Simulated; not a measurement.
**1 ML Fe on Ru(0001), fcc site, 2 substrate layers: which magnetic order is lowest**

Does 1 ML Fe on Ru(0001), fcc site, 2 substrate layers prefer parallel or opposed moments?

Program: an electronic-structure code. Level of theory: PBE; plane-wave spin-polarised DFT, collinear, PAW, relaxation of atoms; PAW set soft_1. Results are calculated unless marked as measured.

Most raw output is cut from this account.

### 1. Set-up

The cell holds 3 atoms: 2 Ru and 1 Fe. Its edges and angles: a = 2.706 Å, b = 2.706 Å, c = 18.235 Å, α = 90.0°, β = 90.0°, γ = 120.0°. pseudomorphic film on the measured substrate lattice, hard-sphere layer spacings, unrelaxed, 14 A of vacuum. Vacuum lies along c.

### 2. Coarse relaxation

The atoms that the input leaves free are moved downhill until their forces fall under the threshold; the cell stays fixed.

input.yaml

```yaml
crystal:
  lattice:
    - [2.7058, 0.0, 0.0]
    - [-1.3529, 2.343292, 0.0]
    - [0.0, 0.0, 18.235418]
  atoms:
    - { symbol: Ru, position: [0.0, 0.0, 0.383868] }
    - { symbol: Ru, position: [0.666667, 0.333333, 0.501275] }
    - { symbol: Fe, position: [0.333333, 0.666667, 0.616132], spin: 2.8 }
magnetization:
  spin_polarized: true
kpoints:
  mp_grid: { grid: [12, 12, 1] }
hamiltonian:
  xc: pbe
  pseudopotentials: { kind: paw, paw: { folder: soft_1 } }
scf:
  occupations: { method: fermi_dirac, width: 0.1 }
  lower_state_search: "off"
relax:
  adjacent_minimum: "off"
  f_tol: 0.05
  max_steps: 40
```

On the command line:

```bash
dft run input.yaml --threads 4 --pin off --max-ram 8192MiB --backend cpu --events-out ev --progress --plain --runs-dir out
```

Run time: 9.6 s. Hardware: 4 threads of Arm Neoverse V2, shared host; peak memory 0.43 GiB; 36 s of CPU time.

Step by step:

```csv
step,energy less that of the first step (eV),largest force component (eV/Å)
1,0.0000,0.5476
2,-0.0134,0.2711
3,-0.0192,0.0315
4,-0.0192,0.0312
```

Forces are held to the 6 operations that the run works with; a distortion that breaks them can't arise in this run.

The atoms that moved most (Å):

```csv
atom,dx,dy,dz,length
Ru1,0.000,0.000,0.035,0.035
Ru2,0.000,0.000,-0.033,0.033
```

Final coordinates:

```cif
data_structure
_symmetry_space_group_name_H-M 'P 1'
_symmetry_Int_Tables_number 1
_cell_length_a 2.7058
_cell_length_b 2.7058
_cell_length_c 18.2354
_cell_angle_alpha 90.000
_cell_angle_beta 90.000
_cell_angle_gamma 120.000
_cell_volume 115.62
loop_
_atom_site_label
_atom_site_type_symbol
_atom_site_fract_x
_atom_site_fract_y
_atom_site_fract_z
_atom_site_occupancy
Ru1 Ru 0.00000 0.00000 0.38578 1
Ru2 Ru 0.66667 0.33333 0.49946 1
Fe3 Fe 0.33333 0.66667 0.61604 1
```

The relaxation ends 6.4 meV an atom lower, with a largest force component of 0.031 eV/Å.

### 3. Relaxation

Starting from the last geometry, the atoms are relaxed further.

input.yaml, the sections that differ from step 2:

```yaml
crystal:
  lattice:
    - [2.70580027, 0.0, 0.0]
    - [-1.35290013, 2.34329177, 0.0]
    - [0.0, 0.0, 18.235418]
  atoms:
    - { symbol: Ru, position: [0.0, 0.0, 0.38578389] }
    - { symbol: Ru, position: [0.66666667, 0.33333333, 0.49945511] }
    - { symbol: Fe, position: [0.33333333, 0.66666667, 0.61603601], spin: 2.8 }
kpoints:
  mp_grid: { grid: [18, 18, 1] }
relax:
  adjacent_minimum: "off"
  f_tol: 0.01
  max_steps: 60
# magnetization, hamiltonian, scf: as in step 2
```

It took 16 s on 4 threads; peak memory 0.51 GiB; 59 s of CPU time.

Relaxation path:

```csv
step,energy less that of the first step (eV),largest force component (eV/Å)
1,0.0000,0.0382
2,-0.0001,0.0230
3,-0.0002,0.0058
```

Forces are held to the 6 operations that the run works with; a distortion that breaks them can't arise in this run.

Final coordinates:

```cif
data_structure
_symmetry_space_group_name_H-M 'P 1'
_symmetry_Int_Tables_number 1
_cell_length_a 2.7058
_cell_length_b 2.7058
_cell_length_c 18.2354
_cell_angle_alpha 90.000
_cell_angle_beta 90.000
_cell_angle_gamma 120.000
_cell_volume 115.62
loop_
_atom_site_label
_atom_site_type_symbol
_atom_site_fract_x
_atom_site_fract_y
_atom_site_fract_z
_atom_site_occupancy
Ru1 Ru 0.00000 0.00000 0.38571 1
Ru2 Ru 0.66667 0.33333 0.49923 1
Fe3 Fe 0.33333 0.66667 0.61634 1
```

### 4. Start 1: ferro +

A self-consistent run from these starting moments shows which magnetic state they lead to.

All moments start parallel, the simplest order.

input.yaml, the sections that differ from step 3:

```yaml
crystal:
  lattice:
    - [2.70580027, 0.0, 0.0]
    - [-1.35290013, 2.34329177, 0.0]
    - [0.0, 0.0, 18.235418]
  atoms:
    - { symbol: Ru, position: [0.0, 0.0, 0.38570831] }
    - { symbol: Ru, position: [0.66666667, 0.33333333, 0.49922916] }
    - { symbol: Fe, position: [0.33333333, 0.66666667, 0.61633754], spin: 2.8 }
scf:
  occupations: { method: fermi_dirac, width: 0.1 }
checkpoint:
  write: ground.run
  compress: false
  write_wavefunctions: false
  write_every: 100000
# magnetization, kpoints, hamiltonian: as in step 3
# relax: removed
```

Elapsed: 7.6 s, on 4 threads; peak memory 0.48 GiB.

Site moment by atom:

```csv
atom,site moment (μB)
Ru1,-0.19
Ru2,-0.09
Fe3,2.77
```

The run ends ferromagnetic, with moments up to 2.77 μB.

### 5. Order 2, typed as antiferro q=(0,1/2,0) +−

Wavevectors q are in fractions of the reciprocal vectors of the first cell as typed.

Now an order with opposed moments, at the same cutoff and smearing.

This order needs a doubled cell of 6 atoms.

input.yaml, the sections that differ from step 4:

```yaml
crystal:
  lattice:
    - [2.70580027, 0.0, 0.0]
    - [-2.70580026, 4.68658354, 0.0]
    - [0.0, 0.0, 18.235418]
  atoms:
    - { symbol: Ru, position: [0.0, 0.0, 0.38570831] }
    - { symbol: Ru, position: [0.0, 0.5, 0.38570831] }
    - { symbol: Ru, position: [0.66666667, 0.166666665, 0.49922916] }
    - { symbol: Ru, position: [0.66666667, 0.666666665, 0.49922916] }
    - { symbol: Fe, position: [0.33333333, 0.333333335, 0.61633754], spin: 2.8 }
    - { symbol: Fe, position: [0.33333333, 0.833333335, 0.61633754], spin: -2.8 }
kpoints:
  mp_grid: { grid: [18, 9, 1] }
output:
  write_density: true
  write_potential: true
  elf: true
  volumetric_format: npy
# magnetization, hamiltonian, scf, checkpoint: as in step 4
```

Elapsed: 31 s, on 4 threads; peak memory 1.5 GiB.

Site moment by atom:

```csv
atom,site moment (μB)
Ru1,-0.03
Ru2,0.03
Ru3,-0.01
Ru4,0.01
Fe5,2.70
Fe6,-2.70
```

The run ends antiferromagnetic, with moments up to 2.70 μB, 3.46 meV an atom below the first run in free energy.

### 6. The states side by side

Lowest of the starts tried; no proof of the ground state. Ranking, by row:

```csv
typed order,final state,order kept,energy over the lowest (meV an atom),energy (meV a magnetic atom),largest moment (μB),net moment (μB a cell),atoms
"antiferro q=(0,1/2,0) +-",antiferromagnetic,yes,0,0,2.695,0,6
ferro +,ferromagnetic,yes,3.456,10.37,2.768,2.433,3
```

### 7. Results

```
lowest state found                : antiferromagnetic (typed antiferro q=(0,1/2,0) +−)
largest site moment in that state : 2.70 μB
net moment a cell in that state   : 0 μB
next state                        : ferromagnetic, 10.4 meV a magnetic atom higher
```

Of the runs that finished, the antiferromagnetic state from the start «antiferro q=(0,1/2,0) +−» lies lowest, with moments up to 2.70 μB, 10 meV a magnetic atom below the next, a ferromagnetic state. The moments on Fe change by no more than 3 % between the orders, so they keep their size. These are free energies at a smearing of 0.1 eV; extrapolated to zero width the step to the next state is 15.0 meV a magnetic atom.

What this leaves open: Only free energies at a smearing of 0.1 eV are compared; with states at the Fermi level the differences shift at zero width. Only 2 distinct collinear end states were compared; further patterns, canted and longer-period orders are not in the ranking.

[Logs and program files are shortened in this print: banners, set-up blocks, solver, clock and traceback lines can be left out without a mark of their own.]

[Logs are printed without paths, hosts, clocks, repeated set-up lines and the standing remarks that a program may print on its own settings, such as how far it seeks lower states.]

[Hosts, paths, dates, database ids (printed as entryN), source tags and the programs' standing remarks are cut or masked in the printed files.]

[Where a cell is said to come from a database of computed structures, the database is the Materials Project.]
